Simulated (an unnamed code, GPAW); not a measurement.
## Ca3SiS (model structure): optical spectrum from first principles

Wanted: where Ca3SiS (model structure) starts to absorb, how strongly, and its refractive index. The cell was made here by substitution or stacking, whether or not such a phase is known. It was built so: All Ge replaced by Si and O replaced by S in the Pm-3m structure of Ca3GeO. The cell is first relaxed with the unnamed code.

Calculated with GPAW 26.7.0; DFT, PBE, plane-wave PAW (GPAW data sets), scalar-relativistic, RPA, optical limit.

## Step 1: Set-up

It takes space group Pm-3m (No. 221, cubic). The conventional cell has a = 4.907 Å, b = 4.907 Å, c = 4.907 Å, α = 90.00°, β = 90.00°, γ = 90.00°. Nearest to Ca lie 2 S at 2.45 Å and 4 Si at 3.47 Å and 8 Ca at 3.47 Å. Nearest to S lie 6 Ca at 2.45 Å. Si has 12 Ca at 3.47 Å nearest. All Ge replaced by Si and O replaced by S in the Pm-3m structure of Ca3GeO. Farther neighbours and most contacts between anions are not listed.

As a file:

```cif
data_structure
_symmetry_space_group_name_H-M 'Pm-3m'
_symmetry_Int_Tables_number 221
_cell_length_a 4.9068
_cell_length_b 4.9068
_cell_length_c 4.9068
_cell_angle_alpha 90.000
_cell_angle_beta 90.000
_cell_angle_gamma 90.000
_cell_volume 118.14
loop_
_atom_site_label
_atom_site_type_symbol
_atom_site_symmetry_multiplicity
_atom_site_Wyckoff_symbol
_atom_site_fract_x
_atom_site_fract_y
_atom_site_fract_z
_atom_site_occupancy
Ca1 Ca 3 c 0.50000 0.00000 0.50000 1
S1 S 1 b 0.50000 0.50000 0.50000 1
Si1 Si 1 a 0.00000 0.00000 0.00000 1
```

## Step 2: Relaxation

Spectra hang on bond lengths, so the cell is first brought to its minimum.

This step: DFT, PBE, plane-wave PAW, default files, scalar-relativistic, relaxation (unnamed code).

Contents of input.yaml:

```yaml
crystal:
  lattice:
    - [4.90678992, 0.0, 0.0]
    - [0.0, 4.90678992, 0.0]
    - [0.0, 0.0, 4.90678992]
  atoms:
    - { symbol: Ca, position: [0.5, 0.0, 0.5] }
    - { symbol: Ca, position: [0.0, 0.5, 0.5] }
    - { symbol: Ca, position: [0.5, 0.5, 0.0] }
    - { symbol: S, position: [0.5, 0.5, 0.5] }
    - { symbol: Si, position: [0.0, 0.0, 0.0] }
kpoints:
  mp_grid: { grid: [5, 5, 5] }
scf:
  occupations: { method: fermi_dirac, width: 0.05 }
hamiltonian:
  xc: pbe
output:
  forces: true
  stress: true
  write_density: true
  write_potential: true
  elf: true
  volumetric_format: npy
relax:
  f_tol: 0.02
  max_steps: 50
  cell: {}
```

The run is started by

```console
$ dft run input.yaml --threads 1 --pin off --max-ram 4096MiB --backend cpu --events-out ev --progress --plain --runs-dir out
```

Numbers of over 12 decimals in the logs are rounded to 6 here.

Log:

```text
Engine: dft, x86_64-unknown-linux-gnu
Pseudopotentials: kind: paw
Pseudopotential: Ca, paw, valence charge 10, recommended cutoff 420 eV (normal), Ca.paw
Pseudopotential: S, paw, valence charge 6, recommended cutoff 420 eV (normal), S.paw
Pseudopotential: Si, paw, valence charge 4, recommended cutoff 420 eV (normal), Si.paw
Functional definition: PBE
  parameter kappa = 0.804
  parameter beta = 0.066725
  exchange = pbe_x(kappa = kappa, mu = beta*pi^2/3)
  correlation = pbe_c(beta = beta)
Crystal: 5 atoms, lattice volume = 118.139 Å³
Basis set: ecut = 420 eV, 2325 PW (Γ), exchange–correlation on 72×72×72 points (8 copies of the dense FFT grid, shifted against one another)
Bands: 25, of which v1, the nominal top of the filled ones, is band 20 counted from 1 (19 counted from 0)
Symmetry: 48 space group operations
Space group: Pm-3m (ITA 221), of the structure as read, at distance tolerance 4.9e-5 Å
k-points: 10 of 125
Non-local potential: Ca, projectors of the file, l = 0: 3, l = 1: 2, l = 2: 2
Non-local potential: S, projectors of the file, l = 0: 2, l = 1: 2, l = 2: 2
Non-local potential: Si, projectors of the file, l = 0: 2, l = 1: 2, l = 2: 2
PAW form: soft (Blöchl's): semilocal exchange-correlation on the pseudo side does not see the compensation charge
PAW one-centre angular grid: Ca, 110 points (default); XC on 64 Gauss nodes
PAW one-centre angular grid: S, 110 points (default); XC on 64 Gauss nodes
PAW one-centre angular grid: Si, 110 points (default); XC on 64 Gauss nodes
Initial density: superposition of atomic densities (neutral atoms: chi_scale 0, normalization atom), corrected by the library's trained network
Initial wavefunctions: pseudopotential atomic-orbital guess
Functional: x = pbe(κ = 0.804, μ = 0.219515), c = pbe(β = 0.066725)
SCF iter   1: F=—  HF=-6991.791742 eV  |F-HF|=—  |Δ(HF+E_count)|=         —  Δρ=2.26e-3  dr2=1.57e-2  ethr=1.77e-3  ⟨swp⟩=10.0  Hψ=3154  notcnv=0
automatic band count: the SCF goes on with 30 bands, as 25 were too few: the levels above may hold too much charge
preconditioner: auto → Kerker (q_TF=auto, 2.278 Å⁻¹)  [metal: Δε(μ)=0.101 eV  Ē_g=6.244 eV  σ=0.050 eV  W_gap=0.43  n_scr=26 (ndim 8)  ℏωp=12.8 eV  f_vac=0.000  D(μ)=0.59/eV (n_scr^D=0)]
SCF iter   2: F=—  HF=-6991.788655 eV  |F-HF|=—  |Δ(HF+E_count)|=   3.09e-3  Δρ=1.41e-3  dr2=6.39e-3  ethr=3.93e-5  ⟨swp⟩=2.0  Hψ=414  notcnv=0  defer=5
SCF iter   3: F=—  HF=-6991.787161 eV  |F-HF|=—  |Δ(HF+E_count)|=   1.49e-3  Δρ=5.05e-4  dr2=4.86e-4  ethr=1.60e-5  ⟨swp⟩=2.0  Hψ=359  notcnv=0  defer=7
SCF iter   4: F=—  HF=-6991.787090 eV  |F-HF|=—  |Δ(HF+E_count)|=   7.13e-5  Δρ=1.68e-4  dr2=7.47e-5  ethr=1.21e-6  ⟨swp⟩=2.0  Hψ=349  notcnv=0  defer=7
SCF iter   5: F=—  HF=-6991.787085 eV  |F-HF|=—  |Δ(HF+E_count)|=   4.50e-6  Δρ=4.08e-5  dr2=3.04e-6  ethr=1.87e-7  ⟨swp⟩=2.9  Hψ=461  notcnv=0  defer=7
SCF iter   6: F=—  HF=-6991.787086 eV  |F-HF|=—  |Δ(HF+E_count)|=   5.96e-7  Δρ=1.39e-5  dr2=3.35e-7  ethr=7.60e-9  ⟨swp⟩=2.8  Hψ=428  notcnv=0  defer=7
SCF iter   7: F=-6991.787086 eV  HF=-6991.787086 eV  |F-HF|=4.88e-10  |Δ(HF+E_count)|=   8.73e-8  Δρ=3.34e-6  dr2=1.92e-8  ethr=2.50e-10  ⟨swp⟩=7.7  Hψ=1462  notcnv=0
SCF 1 converged in 7 iterations: F = -6991.787086 eV  dr2 = 1.92e-8
  greatest PAW one-centre occupation: 0.995 electrons in one spin orbital (limit 2), on the Ca atom at site 2 (counted from 0), in its partial waves of l = 0
relax step   1: F+E_penalty+E_count = -6991.78708595 eV  Δ(F+E_penalty+E_count) = +0.000e0 eV  max|allowed force component| = 2.824e-29 eV/Å  Δτ_max = 0.0000 Å  P = +11.699 GPa  Ω = 118.139 Å³  (7 SCF iters, dr2 threshold 1.00e-7 eV, accepted)
Crystal: 5 atoms, lattice volume = 136.273 Å³
Basis set: ecut = 420 eV, 2601 PW (Γ), exchange–correlation on 72×72×72 points (8 copies of the dense FFT grid, shifted against one another)
Bands: 30, of which v1, the nominal top of the filled ones, is band 20 counted from 1 (19 counted from 0)
Initial density: handed on by an earlier stage of this run
Initial wavefunctions: those handed on with the density
iter 1 solved again at ethr=4.10e-4 eV; its pass at ethr=3.10e-3 eV (dr2=1.64e-1 eV) is discarded
SCF iter   1: F=—  HF=-6992.553689 eV  |F-HF|=—  |Δ(HF+E_count)|=         —  Δρ=5.49e-3  dr2=1.61e-1  ethr=4.10e-4  ⟨swp⟩=1.3  Hψ=1770  notcnv=0
preconditioner: auto → Resta (q_TF=auto, 2.224 Å⁻¹)  ε∞=5.0  [insulator: Δε(μ)=0.268 eV  Ē_g=5.916 eV  σ=0.050 eV  W_gap=0.87  n_scr=26 (ndim 8)  ℏωp=11.9 eV  f_vac=0.000  D(μ)=0.13/eV (n_scr^D=0)  ε∞_Penn≈5.0]
SCF iter   2: F=—  HF=-6992.517374 eV  |F-HF|=—  |Δ(HF+E_count)|=   3.63e-2  Δρ=2.23e-3  dr2=1.88e-2  ethr=4.03e-4  ⟨swp⟩=2.4  Hψ=435  notcnv=0
SCF iter   3: F=—  HF=-6992.514526 eV  |F-HF|=—  |Δ(HF+E_count)|=   2.85e-3  Δρ=1.08e-3  dr2=2.60e-3  ethr=4.71e-5  ⟨swp⟩=2.0  Hψ=449  notcnv=0  defer=7
SCF iter   4: F=—  HF=-6992.514723 eV  |F-HF|=—  |Δ(HF+E_count)|=   1.97e-4  Δρ=1.71e-4  dr2=7.27e-5  ethr=6.50e-6  ⟨swp⟩=2.0  Hψ=348  notcnv=0  defer=8
SCF iter   5: F=—  HF=-6992.514581 eV  |F-HF|=—  |Δ(HF+E_count)|=   1.42e-4  Δρ=4.81e-5  dr2=3.42e-6  ethr=1.82e-7  ⟨swp⟩=3.0  Hψ=471  notcnv=0  defer=8
SCF iter   6: F=-6992.514582 eV  HF=-6992.514582 eV  |F-HF|=7.13e-8  |Δ(HF+E_count)|=   1.07e-6  Δρ=9.18e-6  dr2=1.47e-7  ethr=1.25e-9  ⟨swp⟩=8.5  Hψ=1644  notcnv=0
SCF 2 converged in 6 iterations: F = -6992.514582 eV  dr2 = 1.47e-7
  greatest PAW one-centre occupation: 0.995 electrons in one spin orbital (limit 2), on the Ca atom at site 1 (counted from 0), in its partial waves of l = 0
relax step   2: F+E_penalty+E_count = -6992.51458219 eV  Δ(F+E_penalty+E_count) = -7.275e-1 eV  max|allowed force component| = 2.277e-29 eV/Å  Δτ_max = 0.0000 Å  P = +2.232 GPa  Ω = 136.273 Å³  energy of the carried Pulay correction = -9.886e-4 eV  (6 SCF iters, dr2 threshold 5.00e-7 eV, accepted)
Crystal: 5 atoms, lattice volume = 141.380 Å³
Basis set: ecut = 420 eV, 2777 PW (Γ), exchange–correlation on 72×72×72 points (8 copies of the dense FFT grid, shifted against one another)
iter 1 solved again at ethr=1.98e-5 eV; its pass at ethr=3.10e-3 eV (dr2=7.93e-3 eV) is discarded
SCF iter   1: F=—  HF=-6992.559214 eV  |F-HF|=—  |Δ(HF+E_count)|=         —  Δρ=1.21e-3  dr2=7.80e-3  ethr=1.98e-5  ⟨swp⟩=1.9  Hψ=1656  notcnv=0
preconditioner: auto → Resta (q_TF=auto, 2.211 Å⁻¹)  ε∞=5.1  [insulator: Δε(μ)=0.172 eV  Ē_g=5.789 eV  σ=0.050 eV  W_gap=0.68  n_scr=26 (ndim 8)  ℏωp=11.7 eV  f_vac=0.000  D(μ)=0.35/eV (n_scr^D=0)  ε∞_Penn≈5.1]
SCF iter   2: F=—  HF=-6992.557571 eV  |F-HF|=—  |Δ(HF+E_count)|=   1.64e-3  Δρ=5.11e-4  dr2=7.75e-4  ethr=1.95e-5  ⟨swp⟩=2.0  Hψ=330  notcnv=0
SCF iter   3: F=—  HF=-6992.557504 eV  |F-HF|=—  |Δ(HF+E_count)|=   6.73e-5  Δρ=2.65e-4  dr2=1.53e-4  ethr=1.94e-6  ⟨swp⟩=2.0  Hψ=331  notcnv=0
SCF iter   4: F=—  HF=-6992.557303 eV  |F-HF|=—  |Δ(HF+E_count)|=   2.01e-4  Δρ=3.59e-5  dr2=3.07e-6  ethr=3.82e-7  ⟨swp⟩=2.1  Hψ=392  notcnv=0
SCF iter   5: F=-6992.557304 eV  HF=-6992.557304 eV  |F-HF|=1.72e-8  |Δ(HF+E_count)|=   1.36e-6  Δρ=9.30e-6  dr2=1.43e-7  ethr=1.25e-9  ⟨swp⟩=8.7  Hψ=1731  notcnv=0
SCF 3 converged in 5 iterations: F = -6992.557304 eV  dr2 = 1.43e-7
  greatest PAW one-centre occupation: 0.995 electrons in one spin orbital (limit 2), on the Ca atom at site 0 (counted from 0), in its partial waves of l = 0
relax step   3: F+E_penalty+E_count = -6992.55730441 eV  Δ(F+E_penalty+E_count) = -4.272e-2 eV  max|allowed force component| = 9.624e-30 eV/Å  Δτ_max = 0.0000 Å  P = +0.516 GPa  Ω = 141.380 Å³  energy of the carried Pulay correction = -1.242e-3 eV  (5 SCF iters, dr2 threshold 5.00e-7 eV, accepted)
[...]
relax step   4: F+E_penalty+E_count = -6992.55998707 eV  Δ(F+E_penalty+E_count) = -2.683e-3 eV  max|allowed force component| = 5.719e-30 eV/Å  Δτ_max = 0.0000 Å  P = +0.036 GPa  Ω = 142.993 Å³  energy of the carried Pulay correction = -1.320e-3 eV  (4 SCF iters, dr2 threshold 5.00e-7 eV, accepted)
[...]
relax step   5: F+E_penalty+E_count = -6992.56274402 eV  Δ(F+E_penalty+E_count) = -2.757e-3 eV  max|allowed force component| = 8.309e-30 eV/Å  Δτ_max = 0.0000 Å  P = +0.061 GPa  Ω = 142.993 Å³  stress off target by 6.13e-2 GPa  SCF on the basis re-selected at this cell (its energy is not comparable with the rows above)  (7 SCF iters)
[...]
relax step   6: F+E_penalty+E_count = -6992.56277422 eV  Δ(F+E_penalty+E_count) = -3.020e-5 eV  max|allowed force component| = 3.634e-29 eV/Å  Δτ_max = 0.0000 Å  P = +0.002 GPa  Ω = 143.202 Å³  energy of the carried Pulay correction = -1.074e-5 eV  (5 SCF iters, dr2 threshold 9.40e-9 eV, accepted)
iter 1 solved again at ethr=2.37e-6 eV; its pass at ethr=3.10e-3 eV (dr2=9.49e-4 eV) is discarded
SCF iter   1: F=—  HF=-6992.563039 eV  |F-HF|=—  |Δ(HF+E_count)|=         —  Δρ=6.01e-6  dr2=2.39e-8  ethr=2.37e-6  ⟨swp⟩=2.5  Hψ=2390  notcnv=0
eigensolver tolerance schedule: the retry pair's looser diagonalisation over-reported the residual by 39611.02 of it (diagonalisation noise at an unbounded share of the residual, at the tolerance the schedule requests for it); recorded, not acted on — ethr = c·dr2/N_el stays at c = 1.0e-1
preconditioner: auto → Resta (q_TF=auto, 2.206 Å⁻¹)  ε∞=5.1  [insulator: Δε(μ)=0.136 eV  Ē_g=5.741 eV  σ=0.050 eV  W_gap=0.57  n_scr=26 (ndim 8)  ℏωp=11.6 eV  f_vac=0.000  D(μ)=0.44/eV (n_scr^D=0)  ε∞_Penn≈5.1]
SCF iter   2: F=—  HF=-6992.562796 eV  |F-HF|=—  |Δ(HF+E_count)|=   2.44e-4  Δρ=3.14e-6  dr2=9.18e-9  ethr=5.99e-11  ⟨swp⟩=3.5  Hψ=687  notcnv=0
SCF iter   3: F=—  HF=-6992.562796 eV  |F-HF|=—  |Δ(HF+E_count)|=   1.79e-9  Δρ=2.13e-6  dr2=3.35e-9  ethr=2.29e-11  ⟨swp⟩=2.0  Hψ=329  notcnv=0
SCF iter   4: F=—  HF=-6992.562796 eV  |F-HF|=—  |Δ(HF+E_count)|=   2.89e-9  Δρ=2.87e-7  dr2=1.19e-10  ethr=8.38e-12  ⟨swp⟩=2.1  Hψ=484  notcnv=0
SCF iter   5: F=-6992.562796 eV  HF=-6992.562796 eV  |F-HF|=1.73e-11  |Δ(HF+E_count)|=  4.55e-11  Δρ=2.27e-7  dr2=4.85e-11  ethr=1.00e-12  ⟨swp⟩=8.4  Hψ=1372  notcnv=0
SCF 7 converged in 5 iterations: F = -6992.562796 eV  dr2 = 4.85e-11
relax step   7: F+E_penalty+E_count = -6992.56279559 eV  Δ(F+E_penalty+E_count) = -2.137e-5 eV  max|allowed force component| = 3.329e-29 eV/Å  Δτ_max = 0.0000 Å  P = +0.002 GPa  Ω = 143.202 Å³  stress off target by 1.62e-3 GPa  SCF on the basis re-selected at this cell (its energy is not comparable with the rows above)  (5 SCF iters)
basis re-selected at this cell: Δ(F+E_penalty+E_count) = -2.137e-5 eV, ΔP = -0.000 GPa vs the last step (what re-selecting the basis moved, of the pressure what is left beyond the Pulay correction that the steps carried, after the strain that the cell walked since its last selection, with what the two solves' SCF thresholds leave and, on support functions, any second-order correction that the steps lacked; it is no m [...]
SCF converged after 5 iterations
Free energy (F): -6992.562796 eV
Harris-Foulkes:  -6992.562796 eV  (|F-HF|=1.73e-11)
Internal energy: -6992.558981 eV  (E = F + TS)
E sigma→0 (E₀):  -6992.560888 eV
Entropy (-TS):   -0.003814 eV (-0.763 meV/atom)
Fermi energy:    6.655789 eV
--- Per-component energies (eV) ---
  E_band       = -479.086929
  E_kinetic    = 980.663437
  E_local      = -2779.085568  (includes V_loc(G=0)·N_el)
  E_nonlocal   = 243.995335
  E_hartree    = 961.713470
  E_xc         = -563.839870
  E_vxc        = -647.516849  (∫ρ·V_xc dr)
  E_paw        = -3687.699054  (= ΣΔE_a)
  E_vpaw       = -200.570225  (= ΣTr[D̂ρ^β])
  E_aug_tail   = -0.000010  (compensation charges beyond the density's cutoff)
  E_ewald      = -2148.306721
  E_smearing   = -0.003814  (= −TS)
  E_closure    = -0.000000  (closes the sum)
  Σ components = -6992.562796   (vs F -6992.562796, Δ=0.00e0)
--- Forces (eV/Å), atoms counted from 1 ---
  atom   1  Ca     0.00000000     0.00000000    -0.00000000
  atom   2  Ca     0.00000000    -0.00000000    -0.00000000
  atom   3  Ca     0.00000000     0.00000000     0.00000000
  atom   4  S     -0.00000000     0.00000000    -0.00000000
  atom   5  Si     0.00000000     0.00000000     0.00000000
  max |Σ_I F_I| component: 8.60e-29 eV/Å
--- Stress (GPa, compression-positive) ---
        0.001621      -0.000000      -0.000000
       -0.000000       0.001621       0.000000
       -0.000000       0.000000       0.001621
  P = ⅓ Tr σ = 0.0016 GPa (0.016 kbar)
--- Band table (eV; the first three rows and the last of 10) ---
  k-point 0: bands = [... 16 lower, 2.2433, 6.6102, 6.6102, 6.6102, 6.7464, 6.7464, 6.7464, 6.7576, ... 6 higher]
  k-point 1: bands = [... 16 lower, 2.2012, 5.2532, 6.1066, 6.1066, 6.8299, 6.9925, 7.1903, 7.5371, ... 6 higher]
  k-point 2: bands = [... 16 lower, 2.1356, 4.2993, 5.8326, 5.8326, 6.9898, 7.5369, 7.8019, 8.4901, ... 6 higher]
  k-point 9: bands = [... 16 lower, 0.9891, 5.1504, 5.1966, 5.1966, 7.7363, 7.8281, 7.8281, 8.7376, ... 6 higher]
--- Relaxed structure (5 steps of the walk, 5 accepted, 2 SCFs on fresh bases) ---
  F+E_penalty+E_count = -6992.56279559 eV   max|allowed force component| = 3.329e-29 eV/Å   (the final SCF, on the basis selected at the relaxed cell)
  cell:  # Å, volume = 143.2017 Å³
    - [5.231779, 0, 0]
    - [0, 5.231779, 0.0]
    - [0, 0.0, 5.231779]
  atoms:
    - { symbol: Ca, position: [0.500000, 0, 0.500000] }
    - { symbol: Ca, position: [0, 0.500000, 0.500000] }
    - { symbol: Ca, position: [0.500000, 0.500000, 0] }
    - { symbol: S, position: [0.500000, 0.500000, 0.500000] }
    - { symbol: Si, position: [0, 0, 0] }
```

The job ended after 23 s (1 thread of Intel Xeon Platinum 8488C (Sapphire Rapids), shared host; peak memory 0.45 GiB).

The steps of the relaxation:

| step | energy less that of the first step (eV) | largest force component (eV/Å) | pressure (GPa) | volume (Å³) |
| --- | --- | --- | --- | --- |
| 1 | 0.0000 | 0.0000 | 11.70 | 118.14 |
| 2 | -0.7275 | 0.0000 | 2.23 | 136.27 |
| 3 | -0.7702 | 0.0000 | 0.52 | 141.38 |
| 4 | -0.7729 | 0.0000 | 0.04 | 142.99 |
| 5* | -0.7757 | 0.0000 | 0.06 | 142.99 |
| 6 | -0.7757 | 0.0000 | 0.00 | 143.20 |
| 7* | -0.7757 | 0.0000 | 0.00 | 143.20 |

Relaxation steps marked * repeat the geometry before them on a plane-wave basis chosen anew for their cell, so energy and pressure can jump there.

Forces are held to the 48 operations that the run works with; a distortion that breaks them can't arise in this run.

| conventional cell, symmetrised | before | after | change |
| --- | --- | --- | --- |
| a (Å) | 4.907 | 5.232 | +6.6 % |
| b (Å) | 4.907 | 5.232 | +6.6 % |
| c (Å) | 4.907 | 5.232 | +6.6 % |
| volume (Å³/atom) | 23.63 | 28.64 | +21.2 % |

Final coordinates:

```xyz
5
Lattice="5.2318 0.0000 0.0000 0.0000 5.2318 0.0000 0.0000 0.0000 5.2318" Properties=species:S:1:pos:R:3 pbc="T T T"
Ca    2.6159    0.0000    2.6159
Ca    0.0000    2.6159    2.6159
Ca    2.6159    2.6159    0.0000
S     2.6159    2.6159    2.6159
Si    0.0000    0.0000    0.0000
```

The relaxation ends with a pressure of 0.00 GPa.

(Continued in part 2 of 3.)

[Machine, clock and banner lines and Python warnings are left out of the logs.]

[Logs are printed without paths, hosts, clocks, repeated set-up lines and the standing remarks that a program may print on its own settings, such as how far it seeks lower states.]

[Hosts, paths, dates, database ids (printed as entryN), source tags and the programs' standing remarks are cut or masked in the printed files.]
